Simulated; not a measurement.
# Ag(111) / 5.0 Å vacuum / Ag(111): how fine must the k-mesh be?, part 2 of 2

A convergence test of the meshes for Ag(111) / 5.0 Å vacuum / Ag(111).

unnamed code; plane-wave DFT, PBE, PAW files; density and current solved under bias between two reservoirs (Landauer), atoms on ideal sites.

So far: Starting point; Transmission mesh of span 12 Å; Transmission mesh of span 25 Å.

## (4) Transmission mesh of span 50 Å

This rung takes 8×8 points for the density and 20×20 for the transmission; the ladder names a rung by the width, 50 Å, that the transmission's count times the spacing of lattice rows has to reach.

File input.yaml:

```yaml
crystal:
  lattice:
    - [2.8893797293, 0.0, 0.0]
    - [-1.4446898646, 2.5022762467, 0.0]
    - [0.0, 0.0, 66.1833733993]
  atoms:
    - { symbol: Ag, position: [0.0, 0.0, 0.1057667453] }
    - { symbol: Ag, position: [0.3333333333, 0.6666666667, 0.141412687] }
    - { symbol: Ag, position: [0.6666666667, 0.3333333333, 0.1770586287] }
    - { symbol: Ag, position: [0.0, 0.0, 0.2127045705] }
    - { symbol: Ag, position: [0.3333333333, 0.6666666667, 0.2483505122] }
    - { symbol: Ag, position: [0.6666666667, 0.3333333333, 0.2839964539] }
    - { symbol: Ag, position: [0.0, 0.0, 0.3196423956] }
    - { symbol: Ag, position: [0.3333333333, 0.6666666667, 0.3552883373] }
    - { symbol: Ag, position: [0.6666666667, 0.3333333333, 0.390934279] }
    - { symbol: Ag, position: [0.0, 0.0, 0.4265802207] }
    - { symbol: Ag, position: [0.3333333333, 0.6666666667, 0.4622261624] }
    - { symbol: Ag, position: [0.0, 0.0, 0.5377738376] }
    - { symbol: Ag, position: [0.3333333333, 0.6666666667, 0.5734197793] }
    - { symbol: Ag, position: [0.6666666667, 0.3333333333, 0.609065721] }
    - { symbol: Ag, position: [0.0, 0.0, 0.6447116627] }
    - { symbol: Ag, position: [0.3333333333, 0.6666666667, 0.6803576044] }
    - { symbol: Ag, position: [0.6666666667, 0.3333333333, 0.7160035461] }
    - { symbol: Ag, position: [0.0, 0.0, 0.7516494878] }
    - { symbol: Ag, position: [0.3333333333, 0.6666666667, 0.7872954295] }
    - { symbol: Ag, position: [0.6666666667, 0.3333333333, 0.8229413713] }
    - { symbol: Ag, position: [0.0, 0.0, 0.858587313] }
    - { symbol: Ag, position: [0.3333333333, 0.6666666667, 0.8942332547] }
kpoints:
  mp_grid: { grid: [8, 8, 1] }
hamiltonian:
  xc: pbe
scf:
  occupations: { method: fermi_dirac, width: 0.1 }
  max_iter: 80
output:
  current_voltage:
    leads: [[4, 5], [15, 16]]
    bias: [0.5]
    kmesh: [20, 20]
    de: 0.036
    electrode_ends: [10, 11]
  write_potential: true
  write_density: true
  volumetric_format: npy
```

The run is started by

```bash
$ dft run input.yaml --threads 4 --pin off --max-ram 15360MiB --backend cpu --events-out ev --progress --plain --runs-dir out
```

Numbers of over 12 decimals in the logs are rounded to 6 here.

What it wrote:

```text
[...]
Crystal: 22 atoms, lattice volume = 478.508 Å³
Basis set: ecut = 420 eV, 9353 PW (Γ)
Bands: 251, of which v1, the nominal top of the filled ones, is band 209 counted from 1 (208 counted from 0)
Symmetry: 12 space group operations
[...]
k-points: 10 of 64
[...]
SCF iter   1: F=—  HF=-166990.476924 eV  |F-HF|=—  |Δ(HF+E_count)|=         —  Δρ=1.79e-3  dr2=6.75e-1  ethr=1.77e-3  ⟨swp⟩=5.2  Hψ=8103  notcnv=0  defer=230
[...]
SCF iter   8: F=-166990.452658 eV  HF=-166990.452658 eV  |F-HF|=4.60e-9  |Δ(HF+E_count)|=   5.70e-9  Δρ=9.08e-7  dr2=8.56e-9  ethr=2.39e-11  ⟨swp⟩=2.9  Hψ=5324  notcnv=0
SCF 1 converged in 8 iterations: F = -166990.452658 eV  dr2 = 8.56e-9
[...]
bias +0 V, iteration  1: dr2 4.50e-2 eV, mean Fermi level 12.6552 eV
bias +0 V, iteration  2: dr2 2.48e-3 eV, mean Fermi level 12.6501 eV
bias +0 V, iteration  3: dr2 4.18e-4 eV, mean Fermi level 12.6539 eV
bias +0 V, iteration  4: dr2 1.25e-5 eV, mean Fermi level 12.6540 eV
bias +0 V, iteration  5: dr2 1.25e-6 eV, mean Fermi level 12.6545 eV
bias +0 V, iteration  6: dr2 9.56e-8 eV, mean Fermi level 12.6548 eV
bias +0.5 V, iteration  1: dr2 7.58e1 eV, mean Fermi level 12.6820 eV
bias +0.5 V, iteration  2: dr2 8.60e0 eV, mean Fermi level 12.6554 eV
bias +0.5 V, iteration  3: dr2 3.10e-1 eV, mean Fermi level 12.6555 eV
bias +0.5 V, iteration  4: dr2 1.89e-3 eV, mean Fermi level 12.6543 eV
bias +0.5 V, iteration  5: dr2 2.65e-5 eV, mean Fermi level 12.6538 eV
bias +0.5 V, iteration  6: dr2 1.23e-5 eV, mean Fermi level 12.6538 eV
bias +0.5 V, iteration  7: dr2 2.10e-6 eV, mean Fermi level 12.6538 eV
bias +0.5 V, iteration  8: dr2 9.28e-8 eV, mean Fermi level 12.6538 eV
transmission: 130 of 1276 steps passed
transmission: 261 of 1276 steps passed
[...]
transmission: 1276 of 1276 steps passed
[...]
SCF converged after 8 iterations
Free energy (F): -166990.452658 eV
[...]
Internal energy: -166990.200722 eV  (E = F + TS)
E sigma→0 (E₀):  -166990.326690 eV
Entropy (-TS):   -0.251937 eV (-11.452 meV/atom)
Fermi energy:    12.646312 eV
[...]
--- Band table (eV; the first three rows and the last of 10) ---
  k-point 0: bands = [... 205 lower, 9.6295, 9.6498, 9.6498, 9.6498, 9.6498, 9.7201, 9.7201, 9.7201, ... 38 higher]
  k-point 1: bands = [... 205 lower, 9.5886, 9.6674, 9.6674, 9.7397, 9.7397, 10.0083, 10.0481, 10.6240, ... 38 higher]
  k-point 2: bands = [... 205 lower, 9.7697, 9.7801, 9.7802, 10.3562, 10.3916, 11.0783, 11.1271, 11.8925, ... 38 higher]
  k-point 9: bands = [... 205 lower, 14.9932, 15.1232, 15.1285, 15.3115, 15.3199, 15.5486, 15.5562, 15.8144, ... 38 higher]
--- Current–voltage curve ---
[...]
electrodes : end at 30.59 and 35.59 Å
  density    : 265 bands, filled at a thermal energy of 1.000e-1 eV; current at 300 K
[...]
At 0 V the conductance is 5.2630e-6 S, 7.2793e13 S/m².
```

Run time: 3.8 min. Hardware: 4 threads of Arm Neoverse V1, shared host; peak memory 3.6 GiB; 14 min of CPU time.

Numbers from this step:

- free energy: -166990.4527 eV
- energy at zero smearing: -166990.3267 eV
- Fermi energy: 12.65 eV
- conductance at 0 V: 7.28e13 S/m²
- conductance at 0 V per cell: 0.06793 G₀
- current at 0.5 V: 2.33e-6 A
- voltage drop at 0.5 V: 0.4741 V
- cell area: 7.230 Å²
- I/V at the lowest positive bias, per cell: 0.06007 G₀

Cell area 7.230 Å². Current through one cell, I against bias:

```
bias (V)  current through one cell, I (μA)
   0.000                                 0
   0.500                              2.33
```

Curves for up to five of the biases; the window between the two Fermi levels is ±V/2. Transmission per spin, zone mean against energy, zero at the mean Fermi level; read off at these points:

```csv
energy (eV),0 V,0.5 V
-0.540,-,0.0465
-0.504,-,0.0477
-0.468,-,0.0488
-0.432,-,0.0495
-0.396,-,0.0471
-0.360,-,0.0485
-0.324,-,0.0499
-0.288,0.0590,0.0514
-0.252,0.0607,0.0530
-0.216,0.0621,0.0546
-0.180,0.0619,0.0563
-0.144,0.0593,0.0581
-0.108,0.0613,0.0598
-0.072,0.0633,0.0613
-0.036,0.0655,0.0623
0.000,0.0678,0.0583
0.036,0.0702,0.0601
0.072,0.0728,0.0619
0.108,0.0755,0.0635
0.144,0.0785,0.0642
0.180,0.0815,0.0595
0.216,0.0841,0.0614
0.252,0.0748,0.0633
0.288,0.0777,0.0653
0.324,-,0.0674
0.360,-,0.0697
0.396,-,0.0720
0.432,-,0.0745
0.468,-,0.0771
0.504,-,0.0797
0.540,-,0.0824
```

The open channels of the leads at 0 V, zone mean by energy, zero at the Fermi level:

```
energy (eV)  channels left  channels right
     -0.288          0.818           0.818
     -0.252          0.818           0.818
     -0.216          0.818           0.818
     -0.180          0.818           0.818
     -0.144          0.802           0.802
     -0.108          0.802           0.802
     -0.072          0.802           0.802
     -0.036          0.802           0.802
      0.000          0.802           0.802
      0.036          0.802           0.802
      0.072          0.802           0.802
      0.108          0.802           0.802
      0.144          0.802           0.802
      0.180          0.802           0.802
      0.216          0.802           0.802
      0.252          0.802           0.802
      0.288          0.802           0.802
```

Hartree potential energy less that at 0 V, planar mean, 0.5 V against z:

```
z (Å)  Hartree potential energy less that at 0 V, planar mean, 0.5 V (eV)
    0                                                            -0.00638
    2                                                              0.0853
    4                                                               0.176
    6                                                               0.244
    8                                                               0.247
   10                                                               0.247
   12                                                               0.245
   14                                                               0.244
   16                                                               0.241
   18                                                               0.235
   20                                                               0.233
   22                                                               0.235
   24                                                               0.237
   26                                                               0.238
   28                                                               0.245
   30                                                               0.235
   32                                                               0.192
   34                                                              -0.128
   36                                                              -0.228
   38                                                              -0.246
   40                                                              -0.235
   42                                                              -0.232
   44                                                              -0.235
   46                                                              -0.237
   48                                                              -0.240
   50                                                              -0.244
   52                                                              -0.247
   54                                                              -0.247
   56                                                              -0.248
   58                                                              -0.250
   60                                                              -0.249
   62                                                              -0.195
   64                                                              -0.106
   66                                                             -0.0148
```

The biased cycles converged, and the potential of a lead differs from one period to the next by at most 46 meV, within some hundredths of an eV as wanted.

## (5) Transmission mesh of span 90 Å

This rung takes 12×12 points for the density and 36×36 for the transmission; the ladder names a rung by the width, 90 Å, that the transmission's count times the spacing of lattice rows has to reach.

Changes to input.yaml since step 4:

```diff
@@ -29,3 +29,3 @@
 kpoints:
-  mp_grid: { grid: [8, 8, 1] }
+  mp_grid: { grid: [12, 12, 1] }
 hamiltonian:
@@ -39,3 +39,3 @@
     bias: [0.5]
-    kmesh: [20, 20]
+    kmesh: [36, 36]
     de: 0.036
```

What it wrote:

```text
[...]
Crystal: 22 atoms, lattice volume = 478.508 Å³
Basis set: ecut = 420 eV, 9353 PW (Γ)
Bands: 251, of which v1, the nominal top of the filled ones, is band 209 counted from 1 (208 counted from 0)
Symmetry: 12 space group operations
[...]
k-points: 19 of 144
[...]
SCF iter   1: F=—  HF=-166990.709946 eV  |F-HF|=—  |Δ(HF+E_count)|=         —  Δρ=1.33e-3  dr2=2.23e-1  ethr=1.77e-3  ⟨swp⟩=5.1  Hψ=15385  notcnv=0  defer=447
[...]
SCF iter   8: F=-166990.695077 eV  HF=-166990.695077 eV  |F-HF|=4.66e-9  |Δ(HF+E_count)|=   3.35e-9  Δρ=8.44e-7  dr2=7.73e-9  ethr=2.39e-11  ⟨swp⟩=12.2  Hψ=18798  notcnv=0
SCF 1 converged in 8 iterations: F = -166990.695077 eV  dr2 = 7.73e-9
[...]
bias +0 V, iteration  1: dr2 3.21e-2 eV, mean Fermi level 12.6744 eV
bias +0 V, iteration  2: dr2 1.02e-3 eV, mean Fermi level 12.6704 eV
bias +0 V, iteration  3: dr2 5.39e-4 eV, mean Fermi level 12.6734 eV
bias +0 V, iteration  4: dr2 7.04e-5 eV, mean Fermi level 12.6736 eV
bias +0 V, iteration  5: dr2 3.06e-6 eV, mean Fermi level 12.6738 eV
bias +0 V, iteration  6: dr2 1.14e-7 eV, mean Fermi level 12.6740 eV
bias +0 V, iteration  7: dr2 3.49e-8 eV, mean Fermi level 12.6740 eV
bias +0.5 V, iteration  1: dr2 5.99e1 eV, mean Fermi level 12.6883 eV
bias +0.5 V, iteration  2: dr2 5.25e0 eV, mean Fermi level 12.6700 eV
bias +0.5 V, iteration  3: dr2 1.20e-1 eV, mean Fermi level 12.6742 eV
bias +0.5 V, iteration  4: dr2 5.65e-4 eV, mean Fermi level 12.6736 eV
bias +0.5 V, iteration  5: dr2 4.53e-5 eV, mean Fermi level 12.6735 eV
bias +0.5 V, iteration  6: dr2 3.45e-5 eV, mean Fermi level 12.6735 eV
bias +0.5 V, iteration  7: dr2 8.36e-7 eV, mean Fermi level 12.6735 eV
bias +0.5 V, iteration  8: dr2 1.50e-7 eV, mean Fermi level 12.6735 eV
bias +0.5 V, iteration  9: dr2 2.71e-8 eV, mean Fermi level 12.6735 eV
transmission: 370 of 3683 steps passed
transmission: 739 of 3683 steps passed
[...]
transmission: 3683 of 3683 steps passed
[...]
SCF converged after 8 iterations
Free energy (F): -166990.695077 eV
[...]
Internal energy: -166990.462477 eV  (E = F + TS)
E sigma→0 (E₀):  -166990.578777 eV
Entropy (-TS):   -0.232600 eV (-10.573 meV/atom)
Fermi energy:    12.667453 eV
[...]
--- Band table (eV; the first three rows and the last of 19) ---
  k-point 0: bands = [... 205 lower, 9.6309, 9.6520, 9.6520, 9.6520, 9.6520, 9.7115, 9.7115, 9.7115, ... 38 higher]
  k-point 1: bands = [... 205 lower, 9.5593, 9.6599, 9.6600, 9.7145, 9.7206, 9.7206, 9.7478, 10.2424, ... 38 higher]
  k-point 2: bands = [... 205 lower, 9.6792, 9.7433, 9.7434, 9.7817, 9.8142, 10.3317, 10.3754, 11.0222, ... 38 higher]
  k-point 18: bands = [... 205 lower, 16.0074, 16.0091, 16.0091, 16.0562, 16.0590, 16.2078, 16.2078, 16.2103, ... 38 higher]
--- Current–voltage curve ---
[...]
electrodes : end at 30.59 and 35.59 Å
  density    : 267 bands, filled at a thermal energy of 1.000e-1 eV; current at 300 K
[...]
At 0 V the conductance is 5.0202e-6 S, 6.9435e13 S/m².
```

Elapsed: 8.5 min, on 4 threads; peak memory 4.3 GiB.

This step gave:

- free energy: -166990.6951 eV
- energy at zero smearing: -166990.5788 eV
- Fermi energy: 12.67 eV
- conductance at 0 V: 6.94e13 S/m²
- conductance at 0 V per cell: 0.06479 G₀
- current at 0.5 V: 2.22e-6 A
- voltage drop at 0.5 V: 0.4699 V
- I/V at the lowest positive bias, per cell: 0.05722 G₀

Cell area 7.230 Å². The current through one cell, I by bias:

```csv
bias (V),"current through one cell, I (μA)"
0.000,0
0.500,2.22
```

Curves for up to five of the biases; the window between the two Fermi levels is ±V/2. Table of transmission per spin, zone mean by energy, zero at the mean Fermi level; read off at these points:

```
energy (eV)     0 V   0.5 V
     -0.540       -  0.0439
     -0.504       -  0.0450
     -0.468       -  0.0459
     -0.432       -  0.0462
     -0.396       -  0.0473
     -0.360       -  0.0477
     -0.324       -  0.0490
     -0.288  0.0549  0.0503
     -0.252  0.0562  0.0516
     -0.216  0.0570  0.0525
     -0.180  0.0579  0.0516
     -0.144  0.0586  0.0530
     -0.108  0.0602  0.0544
     -0.072  0.0621  0.0545
     -0.036  0.0639  0.0562
      0.000  0.0656  0.0578
      0.036  0.0656  0.0594
      0.072  0.0654  0.0606
      0.108  0.0675  0.0604
      0.144  0.0692  0.0593
      0.180  0.0694  0.0603
      0.216  0.0718  0.0621
      0.252  0.0744  0.0639
      0.288  0.0771  0.0651
      0.324       -  0.0657
      0.360       -  0.0677
      0.396       -  0.0696
      0.432       -  0.0702
      0.468       -  0.0688
      0.504       -  0.0704
      0.540       -  0.0677
```

Table of open channels of the leads at 0 V, zone mean by energy, zero at the Fermi level:

| energy (eV) | channels left | channels right |
| --- | --- | --- |
| -0.288 | 0.785 | 0.785 |
| -0.252 | 0.785 | 0.785 |
| -0.216 | 0.785 | 0.785 |
| -0.180 | 0.785 | 0.785 |
| -0.144 | 0.785 | 0.785 |
| -0.108 | 0.780 | 0.780 |
| -0.072 | 0.780 | 0.780 |
| -0.036 | 0.780 | 0.780 |
| 0.000 | 0.789 | 0.789 |
| 0.036 | 0.817 | 0.817 |
| 0.072 | 0.836 | 0.836 |
| 0.108 | 0.836 | 0.836 |
| 0.144 | 0.836 | 0.836 |
| 0.180 | 0.831 | 0.831 |
| 0.216 | 0.831 | 0.831 |
| 0.252 | 0.831 | 0.831 |
| 0.288 | 0.831 | 0.831 |

Table of Hartree potential energy less that at 0 V, planar mean, 0.5 V by z:

| z (Å) | Hartree potential energy less that at 0 V, planar mean, 0.5 V (eV) |
| --- | --- |
| 0 | -0.00844 |
| 2 | 0.0861 |
| 4 | 0.180 |
| 6 | 0.248 |
| 8 | 0.248 |
| 10 | 0.249 |
| 12 | 0.246 |
| 14 | 0.246 |
| 16 | 0.242 |
| 18 | 0.239 |
| 20 | 0.236 |
| 22 | 0.236 |
| 24 | 0.234 |
| 26 | 0.236 |
| 28 | 0.240 |
| 30 | 0.228 |
| 32 | 0.175 |
| 34 | -0.122 |
| 36 | -0.222 |
| 38 | -0.238 |
| 40 | -0.233 |
| 42 | -0.228 |
| 44 | -0.232 |
| 46 | -0.234 |
| 48 | -0.239 |
| 50 | -0.243 |
| 52 | -0.247 |
| 54 | -0.247 |
| 56 | -0.249 |
| 58 | -0.251 |
| 60 | -0.253 |
| 62 | -0.202 |
| 64 | -0.111 |
| 66 | -0.0171 |

The conductance at 0 V is 6.9e13 S/m², 4.6 % under the 7.3e13 S/m² of the last finished run.

## (6) The ladder

This step: plane-wave DFT, PBE, PAW files; density and current solved under bias between two reservoirs (Landauer), atoms on ideal sites; current against the mesh across the current.

Current at 0.5 V against span of the transmission's mesh:

```csv
span of the transmission's mesh (Å),current at 0.5 V (μA)
12.0,2.37
25.0,2.49
50.0,2.33
90.0,2.22
```

The conductance at 0 V by span of the transmission's mesh:

```
span of the transmission's mesh (Å)  conductance at 0 V (S/m²)
                               12.0                     6.8e13
                               25.0                     7.8e13
                               50.0                     7.3e13
                               90.0                     6.9e13
```

## (7) Results

* current at 0.5 V, least span asked of the mesh across the current 50 Å: 2.327 µA
* current at 0.5 V, least span asked of the mesh across the current 90 Å: 2.217 µA

In words: Over the ladder the current at 0.5 V spans 12 %. Against the dearest finished run (8.5 min), the cheapest (99 s) is 7.1 % off in the current and the next-dearest (3.8 min) 5.0 %. The dearest run is a reference, not a converged limit. Both meshes change along the ladder, but the two middle rungs share the density's mesh: between them the current moves by 6.6 %, the effect of the transmission's mesh alone. On every other k-point the current of the dearest run differs by up to 1.5 % (at 0.5 V), a sign, though no proof, that the mesh serves. The drop across the junction at 0.5 V runs from 0.470 to 0.486 V, and the leads' misfit from 42 to 46 meV.

[Logs are printed without paths, hosts, clocks, repeated set-up lines and the standing remarks that a program may print on its own settings, such as how far it seeks lower states.]

[Hosts, paths, dates, database ids (printed as entryN), source tags and the programs' standing remarks are cut or masked in the printed files.]
